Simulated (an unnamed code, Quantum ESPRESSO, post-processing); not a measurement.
# honeycomb PAs, layer by layer, part 5 of 7

What does each added layer of honeycomb PAs bring in screening, and what does it do to the gap?

Quantum ESPRESSO 7.5; plane-wave DFT, PBEsol, GBRV ultrasoft pseudopotentials; geometry by the unnamed code with PAW datasets.

So far. Step 7 (Bands along a path, 1 layer: no field): Along this path the valence top lies at Γ and the conduction bottom between Γ and M. Step 13 (Electrostatic potential, 2 layers): The slope in the vacuum is 0.100 eV/Å for an applied 0.10 V/Å, as it should be.

## 14. Bands along a path, 2 layers: no field

Input file n2.f0.bands.in:

```
&control
  prefix = 'n2.f0.bands'
  outdir = './out'
  pseudo_dir = './pseudo'
  calculation = 'bands'
  tefield = .true.
  dipfield = .true.
/
&system
  ibrav = 0
  nat = 4
  ntyp = 2
  ecutwfc = 40
  ecutrho = 200
  occupations = 'smearing'
  smearing = 'fd'
  degauss = 0.004
  edir = 3
  emaxpos = 0.97
  eopreg = 0.04
  eamp = 0.0
  nbnd = 14
/
&electrons
  conv_thr = 1e-07
  mixing_beta = 0.4
  electron_maxstep = 120
  mixing_mode = 'local-TF'
/
ATOMIC_SPECIES
  As  74.9216  as_pbesol_v1.uspp.F.UPF
  P   30.9738  p_pbesol_v1.5.uspp.F.UPF
CELL_PARAMETERS angstrom
  3.42103224230637 0.00000000000000 -0.00000000000000
  -1.71051612115319 2.96270082900296 -0.00000000000000
  -0.00000000000000 -0.00000000000000 22.94000000000000
ATOMIC_POSITIONS crystal
  As  0.666666666667 0.333333333333 0.357534850985
  P   0.333333333333 0.666666666667 0.415281175199
  As  0.333333333333 0.666666666667 0.584705779061
  P   0.666666666667 0.333333333333 0.642478194755
K_POINTS crystal_b
4
  0.0000000000 0.0000000000 0.0000000000 12
  0.5000000000 0.0000000000 0.0000000000 12
  0.3333333333 0.3333333333 0.0000000000 12
  0.0000000000 0.0000000000 0.0000000000 1
```

Launch:

```sh
> cp -r out/n2.f0.save out/n2.f0.bands.save
> cp out/n2.f0.xml out/n2.f0.bands.xml
> OMP_NUM_THREADS=1 mpirun -n 4 pw.x -nk 4 -in n2.f0.bands.in > n2.f0.bands.out
```

Output:

```text
[banner, memory and clock lines left out]
Program PWSCF v.7.5 starts

          URL

     Presently no symmetry can be used with electric field

     Atomic positions and unit cell read from directory:
     ./out/n2.f0.bands.save/

     G-vector sticks info

     bravais-lattice index     =            0
     lattice parameter (alat)  =       6.4648  a.u.
     unit-cell volume          =    1569.0435 (a.u.)^3
     number of atoms/cell      =            4
     number of atomic types    =            2
     number of electrons       =        20.00
     number of Kohn-Sham states=           14
     kinetic-energy cutoff     =      40.0000  Ry
     charge density cutoff     =     200.0000  Ry
     Exchange-correlation= SLA  PW   PSX  PSC
                           (   1   4  10   8   0   0   0)

     celldm(1)=   6.464814  celldm(2)=   0.000000  celldm(3)=   0.000000
     celldm(4)=   0.000000  celldm(5)=   0.000000  celldm(6)=   0.000000

     crystal axes: (cart. coord. in units of alat)
               a(1) = (   1.000000   0.000000  -0.000000 )
               a(2) = (  -0.500000   0.866025  -0.000000 )
               a(3) = (  -0.000000  -0.000000   6.705578 )

     reciprocal axes: (cart. coord. in units 2 pi/alat)
               b(1) = (  1.000000  0.577350  0.000000 )
               b(2) = (  0.000000  1.154701  0.000000 )
               b(3) = (  0.000000  0.000000  0.149130 )

     PseudoPot. # 1 for As read from file:
     ./pseudo/as_pbesol_v1.uspp.F.UPF
     Pseudo is Ultrasoft + core correction, Zval =  5.0
     Generated by new atomic code, or converted to UPF format
     Using radial grid of  875 points,  6 beta functions with:
                l(1) =   0
                l(2) =   0
                l(3) =   1
                l(4) =   1
                l(5) =   2
                l(6) =   2
     Q(r) pseudized with  8 coefficients,  rinner =    1.300   1.300   1.300
                                                       1.300   1.300

     PseudoPot. # 2 for P  read from file:
     ./pseudo/p_pbesol_v1.5.uspp.F.UPF
     Pseudo is Ultrasoft + core correction, Zval =  5.0
     Generated by new atomic code, or converted to UPF format
     Using radial grid of  903 points,  6 beta functions with:
                l(1) =   0
                l(2) =   0
                l(3) =   1
                l(4) =   1
                l(5) =   2
                l(6) =   2
     Q(r) pseudized with  8 coefficients,  rinner =    1.300   1.300   1.300
                                                       1.300   1.300

     atomic species   valence    mass     pseudopotential
     As                5.00    74.92160     As( 1.00)
     P                 5.00    30.97380     P ( 1.00)

     No symmetry found

   Cartesian axes

     site n.     atom                  positions (alat units)
         1        As     tau(   1) = (   0.5000000   0.2886751   2.3974780  )
         2        P      tau(   2) = (  -0.0000000   0.5773503   2.7847005  )
         3        As     tau(   3) = (  -0.0000000   0.5773503   3.9207905  )
         4        P      tau(   4) = (   0.5000000   0.2886751   4.3081879  )

     number of k points=    37  Fermi-Dirac smearing, width (Ry)=  0.0040
                       cart. coord. in units 2pi/alat
        k(    1) = (   0.0000000   0.0000000   0.0000000), wk =   0.0540541
        k(    2) = (   0.0416667   0.0240563   0.0000000), wk =   0.0540541
        k(    3) = (   0.0833333   0.0481125   0.0000000), wk =   0.0540541
        k(    4) = (   0.1250000   0.0721688   0.0000000), wk =   0.0540541
        k(    5) = (   0.1666667   0.0962250   0.0000000), wk =   0.0540541
        k(    6) = (   0.2083333   0.1202813   0.0000000), wk =   0.0540541
        k(    7) = (   0.2500000   0.1443376   0.0000000), wk =   0.0540541
        k(    8) = (   0.2916667   0.1683938   0.0000000), wk =   0.0540541
        k(    9) = (   0.3333333   0.1924501   0.0000000), wk =   0.0540541
        k(   10) = (   0.3750000   0.2165064   0.0000000), wk =   0.0540541
        k(   11) = (   0.4166667   0.2405626   0.0000000), wk =   0.0540541
        k(   12) = (   0.4583333   0.2646189   0.0000000), wk =   0.0540541
        k(   13) = (   0.5000000   0.2886751   0.0000000), wk =   0.0540541
        k(   14) = (   0.4861111   0.3127314   0.0000000), wk =   0.0540541
        k(   15) = (   0.4722222   0.3367877   0.0000000), wk =   0.0540541
        k(   16) = (   0.4583333   0.3608439   0.0000000), wk =   0.0540541
        k(   17) = (   0.4444444   0.3849002   0.0000000), wk =   0.0540541
        k(   18) = (   0.4305556   0.4089564   0.0000000), wk =   0.0540541
        k(   19) = (   0.4166667   0.4330127   0.0000000), wk =   0.0540541
        k(   20) = (   0.4027778   0.4570690   0.0000000), wk =   0.0540541
        k(   21) = (   0.3888889   0.4811252   0.0000000), wk =   0.0540541
        k(   22) = (   0.3750000   0.5051815   0.0000000), wk =   0.0540541
        k(   23) = (   0.3611111   0.5292377   0.0000000), wk =   0.0540541
        k(   24) = (   0.3472222   0.5532940   0.0000000), wk =   0.0540541
        k(   25) = (   0.3333333   0.5773503   0.0000000), wk =   0.0540541
        k(   26) = (   0.3055556   0.5292377   0.0000000), wk =   0.0540541
        k(   27) = (   0.2777778   0.4811252   0.0000000), wk =   0.0540541
        k(   28) = (   0.2500000   0.4330127   0.0000000), wk =   0.0540541
        k(   29) = (   0.2222222   0.3849002   0.0000000), wk =   0.0540541
        k(   30) = (   0.1944444   0.3367877   0.0000000), wk =   0.0540541
        k(   31) = (   0.1666667   0.2886751   0.0000000), wk =   0.0540541
        k(   32) = (   0.1388889   0.2405626   0.0000000), wk =   0.0540541
        k(   33) = (   0.1111111   0.1924501   0.0000000), wk =   0.0540541
        k(   34) = (   0.0833333   0.1443376   0.0000000), wk =   0.0540541
        k(   35) = (   0.0555556   0.0962250   0.0000000), wk =   0.0540541
        k(   36) = (   0.0277778   0.0481125   0.0000000), wk =   0.0540541
        k(   37) = (   0.0000000   0.0000000   0.0000000), wk =   0.0540541

     Dense  grid:    75093 G-vectors     FFT dimensions: (  30,  30, 200)

     Smooth grid:    53401 G-vectors     FFT dimensions: (  27,  27, 180)

     The potential is recalculated from file :
     ./out/n2.f0.bands.save/charge-density

     negative rho (up, down):  2.421E-04 0.000E+00

     Adding external electric field

     Computed dipole along edir(3) :
        Dipole               -0.0939 Ry au,         -0.2387 Debye
        Dipole field         -0.0008 Ry au,

        Potential amp.        0.0626 Ry
        Total length         41.6163 bohr

     Starting wfcs are   16 randomized atomic wfcs

     Band Structure Calculation
     Davidson diagonalization with overlap
     c_bands:  1 eigenvalues not converged

     ethr =  5.00E-10,  avg # of iterations = 74.1

     End of band structure calculation

          k = 0.0000 0.0000 0.0000 (  6771 PWs)   bands (ev):

   -15.6349 -15.2038  -8.5939  -8.0655  -2.6244  -1.7198  -1.7198  -1.5151
    -1.2877  -1.2877   1.0865   1.5978   2.0377   2.0377

          k = 0.0417 0.0241 0.0000 (  6767 PWs)   bands (ev):

   -15.6089 -15.1778  -8.5807  -8.0533  -2.6101  -2.0018  -1.7828  -1.5822
    -1.4810  -1.3507   1.2964   1.7988   2.0107   2.1086

          k = 0.0833 0.0481 0.0000 (  6763 PWs)   bands (ev):

   -15.5311 -15.1001  -8.5435  -8.0192  -2.6666  -2.5466  -2.1951  -1.9538
    -1.5217  -1.4556   1.4482   1.9053   2.2078   2.2978

          k = 0.1250 0.0722 0.0000 (  6743 PWs)   bands (ev):

   -15.4019 -14.9709  -8.4908  -7.9727  -3.4011  -2.9751  -2.4613  -2.1936
    -1.7615  -1.4059   1.1944   1.6498   2.5496   2.7109

          k = 0.1667 0.0962 0.0000 (  6747 PWs)   bands (ev):

   -15.2222 -14.7912  -8.4409  -7.9331  -4.1525  -3.7163  -2.4641  -2.3775
    -2.0321  -1.3557   0.8378   1.3010   2.8027   3.1065

          k = 0.2083 0.1203 0.0000 (  6735 PWs)   bands (ev):

   -14.9934 -14.5624  -8.4285  -7.9368  -4.8280  -4.3834  -2.7376  -2.3057
    -2.2894  -1.3318   0.4790   0.9612   3.0086   3.1908

          k = 0.2500 0.1443 0.0000 (  6743 PWs)   bands (ev):

   -14.7175 -14.2866  -8.5114  -8.0412  -5.3518  -4.8928  -2.9958  -2.5639
    -2.2364  -1.3743   0.1722   0.6913   2.9354   3.1428

          k = 0.2917 0.1684 0.0000 (  6713 PWs)   bands (ev):

   -14.3983 -13.9674  -8.7514  -8.3006  -5.6550  -5.1752  -3.2270  -2.7951
    -2.2685  -1.5201  -0.0342   0.5377   2.5358   3.1586

          k = 0.3333 0.1925 0.0000 (  6717 PWs)   bands (ev):

   -14.0421 -13.6112  -9.1525  -8.7125  -5.7266  -5.2283  -3.4234  -2.9916
    -2.4245  -1.7700  -0.1062   0.5027   2.1370   2.8083

          k = 0.3750 0.2165 0.0000 (  6688 PWs)   bands (ev):

   -13.6608 -13.2301  -9.6462  -9.2106  -5.6271  -5.1193  -3.5803  -3.1484
    -2.6882  -2.0871  -0.0555   0.5420   1.7943   2.5282

          k = 0.4167 0.2406 0.0000 (  6690 PWs)   bands (ev):

   -13.2803 -12.8498 -10.1440  -9.7100  -5.4403  -4.9311  -3.6943  -3.2624
    -2.9935  -2.4149   0.0600   0.6065   1.5266   2.3409

          k = 0.4583 0.2646 0.0000 (  6662 PWs)   bands (ev):

   -12.9609 -12.5307 -10.5461 -10.1126  -5.2546  -4.7486  -3.7634  -3.3316
    -3.2521  -2.6794   0.1694   0.6655   1.3449   2.2424

          k = 0.5000 0.2887 0.0000 (  6646 PWs)   bands (ev):

   -12.8243 -12.3943 -10.7121 -10.2787  -5.1727  -4.6692  -3.7866  -3.3586
    -3.3547  -2.7861   0.2135   0.6924   1.2759   2.2132

          k = 0.4861 0.3127 0.0000 (  6658 PWs)   bands (ev):

   -12.8156 -12.3856 -10.7123 -10.2789  -5.1793  -4.6790  -3.8378  -3.4152
    -3.3465  -2.7836   0.2974   0.7762   1.2709   2.1955

          k = 0.4722 0.3368 0.0000 (  6658 PWs)   bands (ev):

   -12.7895 -12.3595 -10.7136 -10.2802  -5.2042  -4.7145  -3.9701  -3.5461
    -3.3389  -2.7768   0.5312   1.0102   1.2544   2.1407

          k = 0.4583 0.3608 0.0000 (  6666 PWs)   bands (ev):

   -12.7461 -12.3161 -10.7171 -10.2837  -5.2632  -4.7919  -4.1321  -3.7013
    -3.3284  -2.7675   0.8709   1.2157   1.3627   2.0467

          k = 0.4444 0.3849 0.0000 (  6692 PWs)   bands (ev):

   -12.6856 -12.2557 -10.7252 -10.2918  -5.3794  -4.9278  -4.2693  -3.8214
    -3.3166  -2.7578   1.1161   1.3146   1.7517   1.9415

          k = 0.4306 0.4090 0.0000 (  6692 PWs)   bands (ev):

   -12.6082 -12.1785 -10.7408 -10.3074  -5.5616  -5.1218  -4.3463  -3.8751
    -3.3061  -2.7507   1.0246   1.6480   1.8078   2.2594

          k = 0.4167 0.4330 0.0000 (  6688 PWs)   bands (ev):

   -12.5146 -12.0849 -10.7680 -10.3346  -5.7874  -5.3523  -4.3580  -3.8686
    -3.3006  -2.7501   0.8807   1.5029   2.1922   2.5737

          k = 0.4028 0.4571 0.0000 (  6714 PWs)   bands (ev):

   -12.4053 -11.9760 -10.8111 -10.3776  -6.0225  -5.5890  -4.3192  -3.8201
    -3.3044  -2.7611   0.7105   1.3052   2.5617   2.5895

          k = 0.3889 0.4811 0.0000 (  6692 PWs)   bands (ev):

   -12.2820 -11.8530 -10.8741 -10.4406  -6.2394  -5.8067  -4.2454  -3.7443
    -3.3219  -2.7894   0.5363   1.1149   2.6138   2.8663

          k = 0.3750 0.5052 0.0000 (  6690 PWs)   bands (ev):

   -12.1473 -11.7190 -10.9591 -10.5256  -6.4201  -5.9877  -4.1466  -3.6555
    -3.3525  -2.8409   0.3794   0.9504   2.6823   3.0555

          k = 0.3611 0.5292 0.0000 (  6690 PWs)   bands (ev):

   -12.0077 -11.5808 -11.0628 -10.6295  -6.5535  -6.1213  -4.0293  -3.5896
    -3.3701  -2.9202   0.2568   0.8251   2.7776   3.1372

          k = 0.3472 0.5533 0.0000 (  6682 PWs)   bands (ev):

   -11.8815 -11.4577 -11.1672 -10.7350  -6.6340  -6.2018  -3.9001  -3.6228
    -3.3040  -3.0284   0.1799   0.7478   2.8928   3.1209

          k = 0.3333 0.5774 0.0000 (  6714 PWs)   bands (ev):

   -11.8207 -11.4009 -11.2189 -10.7892  -6.6604  -6.2283  -3.7979  -3.7022
    -3.2016  -3.1360   0.1540   0.7220   3.0184   3.0253

          k = 0.3056 0.5292 0.0000 (  6672 PWs)   bands (ev):

   -12.0665 -11.6388 -10.9933 -10.5599  -6.5624  -6.1302  -4.0983  -3.6114
    -3.3403  -2.8436   0.2519   0.8180   2.6596   3.2952

          k = 0.2778 0.4811 0.0000 (  6684 PWs)   bands (ev):

   -12.5303 -12.1005 -10.5487 -10.1152  -6.2951  -5.8629  -4.5020  -3.9800
    -3.0388  -2.4878   0.5160   1.0744   2.2148   3.1712

          k = 0.2500 0.4330 0.0000 (  6661 PWs)   bands (ev):

   -13.0364 -12.6059 -10.0383  -9.6042  -5.8982  -5.4660  -4.8986  -4.3769
    -2.7090  -2.1284   0.8955   1.4292   1.8120   2.7312

          k = 0.2222 0.3849 0.0000 (  6661 PWs)   bands (ev):

   -13.5344 -13.1037  -9.5108  -9.0747  -5.4047  -5.2241  -4.9719  -4.7089
    -2.4270  -1.7988   1.3342   1.4513   1.8980   2.3549

          k = 0.1944 0.3368 0.0000 (  6683 PWs)   bands (ev):

   -14.0001 -13.5692  -9.0215  -8.5799  -5.4089  -4.9095  -4.8382  -4.4067
    -2.2410  -1.5358   1.2826   1.7400   2.1053   2.3005

          k = 0.1667 0.2887 0.0000 (  6733 PWs)   bands (ev):

   -14.4192 -13.9883  -8.6494  -8.1944  -5.3654  -4.8882  -4.2304  -3.7982
    -2.1770  -1.3694   1.2455   1.8408   2.1639   2.5846

          k = 0.1389 0.2406 0.0000 (  6735 PWs)   bands (ev):

   -14.7830 -14.3521  -8.4568  -7.9795  -5.0356  -4.5808  -3.6069  -3.1748
    -2.2170  -1.3061   1.3048   1.8246   2.2319   2.6571

          k = 0.1111 0.1925 0.0000 (  6735 PWs)   bands (ev):

   -15.0861 -14.6551  -8.4207  -7.9216  -4.4469  -4.0059  -3.0062  -2.5742
    -2.3146  -1.3221   1.4148   1.8764   2.1554   2.5747

          k = 0.0833 0.1443 0.0000 (  6739 PWs)   bands (ev):

   -15.3247 -14.8937  -8.4650  -7.9510  -3.6865  -3.2551  -2.4753  -2.4229
    -2.0429  -1.3785   1.5522   1.9342   2.0775   2.4399

          k = 0.0556 0.0962 0.0000 (  6749 PWs)   bands (ev):

   -15.4966 -15.0655  -8.5282  -8.0055  -2.8577  -2.5645  -2.3757  -2.0626
    -1.6306  -1.4408   1.6349   1.8756   2.1291   2.3292

          k = 0.0278 0.0481 0.0000 (  6759 PWs)   bands (ev):

   -15.6002 -15.1692  -8.5764  -8.0493  -2.6057  -2.0823  -1.8060  -1.6563
    -1.4823  -1.3739   1.3544   1.8509   1.9872   2.1523

          k = 0.0000 0.0000 0.0000 (  6771 PWs)   bands (ev):

   -15.6349 -15.2038  -8.5939  -8.0655  -2.6244  -1.7198  -1.7198  -1.5151
    -1.2877  -1.2877   1.0865   1.5978   2.0377   2.0377

     XML data file, pseudopotentials, collected wavefunctions

```

Read from the output:

| Quantity | Value |
| --- | --- |
| dipole along the normal | -0.04970 e·Å |
| valence top, on the run's zero | -1.288 eV |
| conduction bottom, on the run's zero | -0.1062 eV |
| gap by band count | 1.181 eV |

Band numbers count within the set of bands kept for display. Electronic bands along the path, in eV, zero at the highest filled level of the SCF mesh; v1 is the highest filled band, c1 the lowest empty one:

```csv
point,v4,v3,v2,v1,c1,c2,c3,c4
Γ,-0.43,-0.23,0.00,0.00,2.37,2.89,3.33,3.33
halfway,-1.71,-1.28,-0.95,-0.09,1.46,1.98,4.22,4.43
M,-2.50,-2.07,-2.07,-1.50,1.50,1.98,2.56,3.50
halfway,-3.07,-2.58,-2.01,-1.46,2.17,2.79,3.48,3.86
K,-2.51,-2.41,-1.91,-1.85,1.44,2.01,4.31,4.31
halfway,-2.94,-2.51,-0.89,-0.08,2.53,3.13,3.45,3.87
Γ,-0.43,-0.23,0.00,0.00,2.37,2.89,3.33,3.33
```

Along this path the valence top lies at Γ and the conduction bottom between Γ and M.

## 15. Polarisability from the dipole between 0 and 0.1 V/A, 2 layers

This step gave:

* polarisability a cell: 6.398 Å³
* sheet polarisability 4πα/A: 7.933 Å

The change of the potential energy, second field less first by z:

z (Å), change of the potential energy, second field less first (eV) and a bar from the least value:
```
        0     -0.372 ######
        1     -0.647 
        2     -0.547 ##
        3     -0.447 #####
        4     -0.347 #######
        5     -0.248 #########
        6     -0.154 ###########
        7     -0.084 #############
        8     -0.063 #############
        9     -0.062 #############
       10     -0.059 #############
       11     -0.027 ##############
       12      0.029 ################
       13      0.054 ################
       14      0.057 ################
       15      0.058 ################
       16      0.086 #################
       17      0.164 ###################
       18      0.260 #####################
       19      0.360 #######################
       20      0.460 #########################
       21      0.560 ############################
       22      0.660 ##############################
```

[end of part 5 of 7]

[Logs are printed without paths, hosts, clocks, repeated set-up lines and the standing remarks that a program may print on its own settings, such as how far it seeks lower states.]

[Hosts, paths, dates, database ids (printed as entryN), source tags and the programs' standing remarks are cut or masked in the printed files.]

[Maps of the electrostatic potential energy from the unnamed code leave out the sawtooth potential of an applied field or a dipole correction, so their vacuum need not be flat; planar profiles and work functions include it.]
